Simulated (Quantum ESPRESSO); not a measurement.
# 1T-SnS2, 1 layer: cutoff convergence, part 2 of 3

Wanted: the cheapest sound input for 1T-SnS2, 1 layer, from a series that sets result against time.

Quantum ESPRESSO 7.5; plane-wave DFT, PBE, PseudoDojo norm-conserving pseudopotentials.

So far. Step 2 (Ground state: ecutwfc 96 Ry, ecutrho 384 Ry): Inside the slab this potential holds the local part of the pseudopotentials, which can be repulsive at the nuclei; only its value in the vacuum has a meaning of its own. Step 3 (SCF with pw.x: ecutwfc 80 Ry, ecutrho 320 Ry): Counted from each run's own zero (the valence top), the vacuum level differs from the first run's by +3 meV.

### 4. Ground state: ecutwfc 64 Ry, ecutrho 256 Ry

c2.in reads:

```
&control
  prefix = 'c2'
  outdir = './out'
  pseudo_dir = './pseudo'
  calculation = 'scf'
  tprnfor = .true.
/
&system
  ibrav = 0
  nat = 3
  ntyp = 2
  ecutwfc = 64
  ecutrho = 256
  occupations = 'smearing'
  smearing = 'fd'
  degauss = 0.004
  assume_isolated = 'esm'
  esm_bc = 'bc1'
/
&electrons
  conv_thr = 1e-07
  mixing_beta = 0.4
  electron_maxstep = 120
  mixing_mode = 'local-TF'
/
ATOMIC_SPECIES
  S   32.0600  S.dojo-sr-pbe-0.4.1-standard.upf
  Sn  118.7100  Sn.dojo-sr-pbe-0.4.1-standard.upf
CELL_PARAMETERS angstrom
  3.70000000000000 0.00000000000000 0.00000000000000
  -1.85000000000000 3.20429399400242 0.00000000000000
  0.00000000000000 0.00000000000000 18.81516684265295
ATOMIC_POSITIONS crystal
  S   0.666666666667 0.333333333333 -0.048236799010
  Sn  0.000000000000 0.000000000000 0.000000000000
  S   0.333333333333 0.666666666667 0.048236799010
K_POINTS automatic
  6 6 1 0 0 0
```

Started as:

```console
$ OMP_NUM_THREADS=1 mpirun -n 4 pw.x -nk 2 -in c2.in > c2.out
```

The program printed:

```text
[banner, memory and clock lines left out]
Program PWSCF v.7.5 starts
[...]
Message from routine setup:
[...]
number of electrons       =        26.00
     number of Kohn-Sham states=           17
     kinetic-energy cutoff     =      64.0000  Ry
     charge density cutoff     =     256.0000  Ry
[...]
number of k points=     7  Fermi-Dirac smearing, width (Ry)=  0.0040
[...]
Dense  grid:   104047 G-vectors     FFT dimensions: (  36,  36, 192)
[...]
negative rho (up, down):  6.594E-06 0.000E+00
     Starting wfcs are   17 randomized atomic wfcs
[...]
estimated scf accuracy    <       0.19416319 Ry
[...]
negative rho (up, down):  3.549E-05 0.000E+00
[...]
estimated scf accuracy    <       0.09795681 Ry
[...]
negative rho (up, down):  3.804E-05 0.000E+00
[...]
estimated scf accuracy    <       0.02209416 Ry
[...]
negative rho (up, down):  1.446E-05 0.000E+00
[...]
estimated scf accuracy    <       0.02852212 Ry
[...]
estimated scf accuracy    <       0.01992669 Ry
[...]
estimated scf accuracy    <       0.00877173 Ry
[...]
estimated scf accuracy    <       0.00856187 Ry
[...]
estimated scf accuracy    <       0.00821001 Ry
[...]
estimated scf accuracy    <       0.00829283 Ry
[...]
estimated scf accuracy    <       0.00867543 Ry
[...]
estimated scf accuracy    <       0.00851258 Ry
[...]
negative rho (up, down):  1.704E-08 0.000E+00
[...]
estimated scf accuracy    <       0.00962273 Ry
[...]
negative rho (up, down):  2.963E-06 0.000E+00
[...]
estimated scf accuracy    <       0.00120983 Ry
[...]
negative rho (up, down):  2.110E-06 0.000E+00
[...]
estimated scf accuracy    <       0.00301232 Ry
[...]
estimated scf accuracy    <       0.00728771 Ry
[...]
estimated scf accuracy    <       0.00432477 Ry
[...]
estimated scf accuracy    <       0.00383127 Ry
[...]
estimated scf accuracy    <       0.00008590 Ry
[...]
negative rho (up, down):  1.319E-05 0.000E+00
[...]
estimated scf accuracy    <       0.00060039 Ry
[...]
negative rho (up, down):  3.017E-06 0.000E+00
[...]
estimated scf accuracy    <       0.00218629 Ry
[...]
estimated scf accuracy    <       0.00149371 Ry
[...]
estimated scf accuracy    <       0.00008006 Ry
[...]
estimated scf accuracy    <       0.00002467 Ry
[...]
estimated scf accuracy    <       0.00001647 Ry
[...]
negative rho (up, down):  8.869E-07 0.000E+00
[...]
estimated scf accuracy    <       0.00001144 Ry
[...]
estimated scf accuracy    <       0.00000062 Ry
[...]
negative rho (up, down):  2.013E-06 0.000E+00
[...]
estimated scf accuracy    <       0.00000562 Ry
[...]
negative rho (up, down):  2.935E-06 0.000E+00
[...]
estimated scf accuracy    <       0.00000180 Ry
[...]
negative rho (up, down):  7.415E-08 0.000E+00
[...]
estimated scf accuracy    <       0.00000152 Ry
[...]
negative rho (up, down):  7.242E-07 0.000E+00
[...]
estimated scf accuracy    <       0.00000242 Ry
[...]
negative rho (up, down):  7.003E-06 0.000E+00
[...]
estimated scf accuracy    <       0.00000241 Ry
[...]
negative rho (up, down):  5.509E-06 0.000E+00
[...]
estimated scf accuracy    <       0.00000366 Ry
[...]
negative rho (up, down):  5.938E-08 0.000E+00
[...]
estimated scf accuracy    <       0.00000228 Ry
[...]
estimated scf accuracy    <       0.00000040 Ry
[...]
the Fermi energy is    -5.1006 ev
!    total energy              =    -201.57181463 Ry
     estimated scf accuracy    <       0.00000007 Ry
     smearing contrib. (-TS)   =      -0.00000000 Ry
     internal energy E=F+TS    =    -201.57181463 Ry
[...]
one-electron contribution =     315.25142231 Ry
     hartree contribution      =    -155.64544135 Ry
     xc contribution           =     -57.44553457 Ry
     ewald contribution        =    -303.73226102 Ry
     convergence has been achieved in  35 iterations
[...]
Total force =     0.344305     Total SCF correction =     0.000334
[...]
```

Elapsed: 41 s, on 4 MPI ranks of Arm Neoverse V2, shared host; peak memory 0.38 GiB; 2.7 min of CPU time.

This step gave:

```
free energy                                                    : -2742.5243 eV
Fermi energy                                                   : -5.101 eV
valence top, on the run's zero                                 : -6.001 eV
conduction bottom, on the run's zero                           : -4.285 eV
vacuum line at the lower end of the cell, over the valence top : 6.001 eV
vacuum line at the upper end of the cell, over the valence top : 6.001 eV
```

The program's own clock; routines nest. Time by routine:

| routine | wall time (s) | calls |
| --- | --- | --- |
| PWSCF | 40.65 | 1 |
| electrons | 40.03 | 1 |
| c_bands | 25.19 | 36 |
| cegterg | 23 | 144 |
| h_psi | 19.59 | 1003 |
| fftw | 17.91 | 17792 |
| vloc_psi | 16.89 | 1003 |
| mix_rho | 10.12 | 36 |
| ffts | 5.58 | 3848 |
| sum_band | 3.18 | 36 |
| calbec | 1.34 | 1019 |
| add_vuspsi | 1.33 | 1003 |
| h_psi:calbec | 1.3 | 1003 |
| v_of_rho | 1.28 | 36 |

Counted from each run's own zero (the valence top), the vacuum level differs from the first run's by -3 meV.

### 5. Self-consistent run: ecutwfc 54 Ry, ecutrho 216 Ry

c3.in, as its differences from the input of step 4:

```diff
@@ -1,3 +1,3 @@
 &control
-  prefix = 'c2'
+  prefix = 'c3'
   outdir = './out'
@@ -11,4 +11,4 @@
   ntyp = 2
-  ecutwfc = 64
-  ecutrho = 256
+  ecutwfc = 54
+  ecutrho = 216
   occupations = 'smearing'
```

Started as:

```console
$ OMP_NUM_THREADS=1 mpirun -n 4 pw.x -nk 2 -in c3.in > c3.out
```

The program printed:

```text
[banner, memory and clock lines left out]
Program PWSCF v.7.5 starts
[...]
Message from routine setup:
[...]
number of electrons       =        26.00
     number of Kohn-Sham states=           17
     kinetic-energy cutoff     =      54.0000  Ry
     charge density cutoff     =     216.0000  Ry
[...]
number of k points=     7  Fermi-Dirac smearing, width (Ry)=  0.0040
[...]
Dense  grid:    80819 G-vectors     FFT dimensions: (  36,  36, 180)
[...]
negative rho (up, down):  7.786E-05 0.000E+00
     Starting wfcs are   17 randomized atomic wfcs
[...]
estimated scf accuracy    <       0.19898137 Ry
[...]
negative rho (up, down):  2.323E-05 0.000E+00
[...]
estimated scf accuracy    <       0.10041228 Ry
[...]
negative rho (up, down):  2.597E-06 0.000E+00
[...]
estimated scf accuracy    <       0.01650506 Ry
[...]
negative rho (up, down):  7.516E-06 0.000E+00
[...]
estimated scf accuracy    <       0.01222016 Ry
[...]
estimated scf accuracy    <       0.01714675 Ry
[...]
estimated scf accuracy    <       0.00122352 Ry
[...]
estimated scf accuracy    <       0.00068184 Ry
[...]
estimated scf accuracy    <       0.00059219 Ry
[...]
estimated scf accuracy    <       0.00053751 Ry
[...]
negative rho (up, down):  2.649E-04 0.000E+00
[...]
estimated scf accuracy    <       0.00028427 Ry
[...]
negative rho (up, down):  4.595E-04 0.000E+00
[...]
estimated scf accuracy    <       0.00133891 Ry
[...]
negative rho (up, down):  1.300E-05 0.000E+00
[...]
estimated scf accuracy    <       0.00003131 Ry
[...]
negative rho (up, down):  5.707E-05 0.000E+00
[...]
estimated scf accuracy    <       0.00024244 Ry
[...]
negative rho (up, down):  1.392E-05 0.000E+00
[...]
estimated scf accuracy    <       0.00004895 Ry
[...]
negative rho (up, down):  2.763E-08 0.000E+00
[...]
estimated scf accuracy    <       0.00001968 Ry
[...]
negative rho (up, down):  2.001E-06 0.000E+00
[...]
estimated scf accuracy    <       0.00000412 Ry
[...]
the Fermi energy is    -5.1044 ev
!    total energy              =    -201.54387110 Ry
     estimated scf accuracy    <       0.00000008 Ry
     smearing contrib. (-TS)   =      -0.00000000 Ry
     internal energy E=F+TS    =    -201.54387109 Ry
[...]
one-electron contribution =     315.30463136 Ry
     hartree contribution      =    -155.68346440 Ry
     xc contribution           =     -57.43277704 Ry
     ewald contribution        =    -303.73226102 Ry
     convergence has been achieved in  17 iterations
[...]
Total force =     0.344825     Total SCF correction =     0.000372
[...]
```

The job ended after 20 s (4 MPI ranks; peak memory 0.33 GiB).

Read from the output:

| Quantity | Value |
| --- | --- |
| free energy | -2742.1441 eV |
| Fermi energy | -5.104 eV |
| valence top, on the run's zero | -6.003 eV |
| conduction bottom, on the run's zero | -4.290 eV |
| gap by band count | 1.713 eV |
| vacuum line at the lower end of the cell, over the valence top | 6.003 eV |
| vacuum line at the upper end of the cell, over the valence top | 6.003 eV |

The program's own clock; routines nest. Time by routine:

| routine | wall time (s) | calls |
| --- | --- | --- |
| PWSCF | 19.66 | 1 |
| electrons | 19.11 | 1 |
| c_bands | 13.4 | 18 |
| cegterg | 12.2 | 72 |
| h_psi | 10.49 | 710 |
| fftw | 9.53 | 9932 |
| vloc_psi | 9.16 | 710 |
| mix_rho | 3.51 | 18 |
| ffts | 2.01 | 1526 |
| sum_band | 1.49 | 18 |
| calbec | 0.67 | 726 |
| add_vuspsi | 0.66 | 710 |
| h_psi:calbec | 0.64 | 710 |
| v_of_rho | 0.6 | 18 |

Counted from each run's own zero (the valence top), the vacuum level differs from the first run's by -1 meV.

### 6. Self-consistent run: ecutwfc 45 Ry, ecutrho 180 Ry

c4.in, as its differences from the input of step 5:

```diff
@@ -1,3 +1,3 @@
 &control
-  prefix = 'c3'
+  prefix = 'c4'
   outdir = './out'
@@ -11,4 +11,4 @@
   ntyp = 2
-  ecutwfc = 54
-  ecutrho = 216
+  ecutwfc = 45
+  ecutrho = 180
   occupations = 'smearing'
```

Started as:

```console
$ OMP_NUM_THREADS=1 mpirun -n 4 pw.x -nk 2 -in c4.in > c4.out
```

The program printed:

```text
[banner, memory and clock lines left out]
Program PWSCF v.7.5 starts
[...]
Message from routine setup:
[...]
number of electrons       =        26.00
     number of Kohn-Sham states=           17
     kinetic-energy cutoff     =      45.0000  Ry
     charge density cutoff     =     180.0000  Ry
[...]
number of k points=     7  Fermi-Dirac smearing, width (Ry)=  0.0040
[...]
Dense  grid:    61309 G-vectors     FFT dimensions: (  30,  30, 160)
[...]
negative rho (up, down):  1.717E-03 0.000E+00
     Starting wfcs are   17 randomized atomic wfcs
[...]
negative rho (up, down):  6.469E-04 0.000E+00
[...]
estimated scf accuracy    <       0.20702611 Ry
[...]
negative rho (up, down):  5.506E-05 0.000E+00
[...]
estimated scf accuracy    <       0.11234687 Ry
[...]
estimated scf accuracy    <       0.01583657 Ry
[...]
estimated scf accuracy    <       0.00689238 Ry
[...]
estimated scf accuracy    <       0.00613209 Ry
[...]
estimated scf accuracy    <       0.00247662 Ry
[...]
estimated scf accuracy    <       0.00042706 Ry
[...]
estimated scf accuracy    <       0.00038192 Ry
[...]
estimated scf accuracy    <       0.00089623 Ry
[...]
estimated scf accuracy    <       0.00056197 Ry
[...]
estimated scf accuracy    <       0.00020777 Ry
[...]
negative rho (up, down):  3.210E-04 0.000E+00
[...]
estimated scf accuracy    <       0.00032100 Ry
[...]
negative rho (up, down):  1.157E-04 0.000E+00
[...]
estimated scf accuracy    <       0.00072529 Ry
[...]
negative rho (up, down):  3.315E-06 0.000E+00
[...]
estimated scf accuracy    <       0.00010478 Ry
[...]
estimated scf accuracy    <       0.00004406 Ry
[...]
estimated scf accuracy    <       0.00003714 Ry
[...]
estimated scf accuracy    <       0.00000062 Ry
[...]
estimated scf accuracy    <       0.00000044 Ry
[...]
estimated scf accuracy    <       0.00000029 Ry
[...]
estimated scf accuracy    <       0.00000046 Ry
[...]
estimated scf accuracy    <       0.00000145 Ry
[...]
estimated scf accuracy    <       0.00000145 Ry
[...]
estimated scf accuracy    <       0.00000161 Ry
[...]
estimated scf accuracy    <       0.00000069 Ry
[...]
the Fermi energy is    -5.1235 ev
!    total energy              =    -201.31843743 Ry
     estimated scf accuracy    <       0.00000004 Ry
     smearing contrib. (-TS)   =      -0.00000000 Ry
     internal energy E=F+TS    =    -201.31843743 Ry
[...]
one-electron contribution =     315.73251161 Ry
     hartree contribution      =    -155.97769242 Ry
     xc contribution           =     -57.34099560 Ry
     ewald contribution        =    -303.73226102 Ry
     convergence has been achieved in  25 iterations
[...]
Total force =     0.344489     Total SCF correction =     0.000303
[...]
```

Wall time 18 s (4 MPI ranks); peak memory 0.29 GiB; 70 s of CPU time.

Numbers from this step:

```
free energy                                                    : -2739.0769 eV
Fermi energy                                                   : -5.123 eV
valence top, on the run's zero                                 : -6.011 eV
conduction bottom, on the run's zero                           : -4.320 eV
gap by band count                                              : 1.691 eV
vacuum line at the lower end of the cell, over the valence top : 6.011 eV
vacuum line at the upper end of the cell, over the valence top : 6.011 eV
```

The program's own clock; routines nest. Time by routine:

| routine | wall time (s) | calls |
| --- | --- | --- |
| PWSCF | 17.01 | 1 |
| electrons | 16.61 | 1 |
| c_bands | 11 | 26 |
| cegterg | 9.94 | 104 |
| h_psi | 8.33 | 771 |
| fftw | 7.45 | 13074 |
| vloc_psi | 7.09 | 771 |
| mix_rho | 3.73 | 26 |
| ffts | 1.96 | 2490 |
| sum_band | 1.26 | 26 |
| calbec | 0.62 | 787 |
| h_psi:calbec | 0.6 | 771 |
| add_vuspsi | 0.6 | 771 |
| v_of_rho | 0.53 | 26 |

Counted from each run's own zero (the valence top), the vacuum level differs from the first run's by +8 meV.

### 7. Ground state: ecutwfc 35 Ry, ecutrho 140 Ry

c5.in, as its differences from the input of step 6:

```diff
@@ -1,3 +1,3 @@
 &control
-  prefix = 'c4'
+  prefix = 'c5'
   outdir = './out'
@@ -11,4 +11,4 @@
   ntyp = 2
-  ecutwfc = 45
-  ecutrho = 180
+  ecutwfc = 35
+  ecutrho = 140
   occupations = 'smearing'
```

Started as:

```console
$ OMP_NUM_THREADS=1 mpirun -n 4 pw.x -nk 2 -in c5.in > c5.out
```

The program printed:

```text
[banner, memory and clock lines left out]
Program PWSCF v.7.5 starts
[...]
Message from routine setup:
[...]
number of electrons       =        26.00
     number of Kohn-Sham states=           17
     kinetic-energy cutoff     =      35.0000  Ry
     charge density cutoff     =     140.0000  Ry
[...]
number of k points=     7  Fermi-Dirac smearing, width (Ry)=  0.0040
[...]
Dense  grid:    42043 G-vectors     FFT dimensions: (  27,  27, 135)
[...]
negative rho (up, down):  2.044E-02 0.000E+00
     Starting wfcs are   17 randomized atomic wfcs
[...]
negative rho (up, down):  1.159E-02 0.000E+00
[...]
estimated scf accuracy    <       0.38205100 Ry
[...]
negative rho (up, down):  4.181E-03 0.000E+00
[...]
estimated scf accuracy    <       0.22189370 Ry
[...]
negative rho (up, down):  9.154E-04 0.000E+00
[...]
estimated scf accuracy    <       0.01723421 Ry
[...]
negative rho (up, down):  1.035E-03 0.000E+00
[...]
estimated scf accuracy    <       0.01387277 Ry
[...]
negative rho (up, down):  1.713E-05 0.000E+00
[...]
estimated scf accuracy    <       0.01338365 Ry
[...]
negative rho (up, down):  1.906E-06 0.000E+00
[...]
estimated scf accuracy    <       0.00172242 Ry
[...]
negative rho (up, down):  3.668E-07 0.000E+00
[...]
estimated scf accuracy    <       0.00085584 Ry
[...]
estimated scf accuracy    <       0.00076775 Ry
[...]
negative rho (up, down):  7.669E-06 0.000E+00
[...]
estimated scf accuracy    <       0.00032479 Ry
[...]
negative rho (up, down):  7.738E-06 0.000E+00
[...]
estimated scf accuracy    <       0.00012697 Ry
[...]
estimated scf accuracy    <       0.00003778 Ry
[...]
negative rho (up, down):  3.097E-06 0.000E+00
[...]
estimated scf accuracy    <       0.00001929 Ry
[...]
negative rho (up, down):  8.348E-08 0.000E+00
[...]
estimated scf accuracy    <       0.00001149 Ry
[...]
estimated scf accuracy    <       0.00000373 Ry
[...]
estimated scf accuracy    <       0.00000416 Ry
[...]
estimated scf accuracy    <       0.00000020 Ry
[...]
estimated scf accuracy    <       0.00000016 Ry
[...]
the Fermi energy is    -5.2189 ev
!    total energy              =    -199.93495859 Ry
     estimated scf accuracy    <       0.00000003 Ry
     smearing contrib. (-TS)   =      -0.00000001 Ry
     internal energy E=F+TS    =    -199.93495859 Ry
[...]
one-electron contribution =     318.18079472 Ry
     hartree contribution      =    -157.53729783 Ry
     xc contribution           =     -56.84619446 Ry
     ewald contribution        =    -303.73226102 Ry
     convergence has been achieved in  18 iterations
[...]
Total force =     0.345758     Total SCF correction =     0.000397
[...]
```

The job ended after 10 s (4 MPI ranks; peak memory 0.24 GiB; 40 s of CPU time).

Read from the output:

* free energy: -2720.2537 eV
* Fermi energy: -5.219 eV
* valence top, on the run's zero: -6.045 eV
* conduction bottom, on the run's zero: -4.475 eV
* gap by band count: 1.571 eV
* vacuum line at the lower end of the cell, over the valence top: 6.045 eV
* vacuum line at the upper end of the cell, over the valence top: 6.045 eV

The program's own clock; routines nest. Time by routine:

| routine | wall time (s) | calls |
| --- | --- | --- |
| PWSCF | 9.59 | 1 |
| electrons | 9.27 | 1 |
| c_bands | 6.2 | 18 |
| cegterg | 5.55 | 72 |
| h_psi | 4.74 | 563 |
| fftw | 4.38 | 9220 |
| vloc_psi | 4.13 | 563 |
| mix_rho | 2.02 | 18 |
| ffts | 1.15 | 1777 |
| sum_band | 0.71 | 18 |
| calbec | 0.31 | 579 |
| v_of_rho | 0.3 | 19 |
| h_psi:calbec | 0.3 | 563 |
| add_vuspsi | 0.3 | 563 |

Counted from each run's own zero (the valence top), the vacuum level differs from the first run's by +42 meV.

(Continued in part 3 of 3.)

[Logs are printed without paths, hosts, clocks, repeated set-up lines and the standing remarks that a program may print on its own settings, such as how far it seeks lower states.]

[Hosts, paths, dates, database ids (printed as entryN), source tags and the programs' standing remarks are cut or masked in the printed files.]

[Maps of the electrostatic potential energy from the unnamed code leave out the sawtooth potential of an applied field or a dipole correction, so their vacuum need not be flat; planar profiles and work functions include it.]
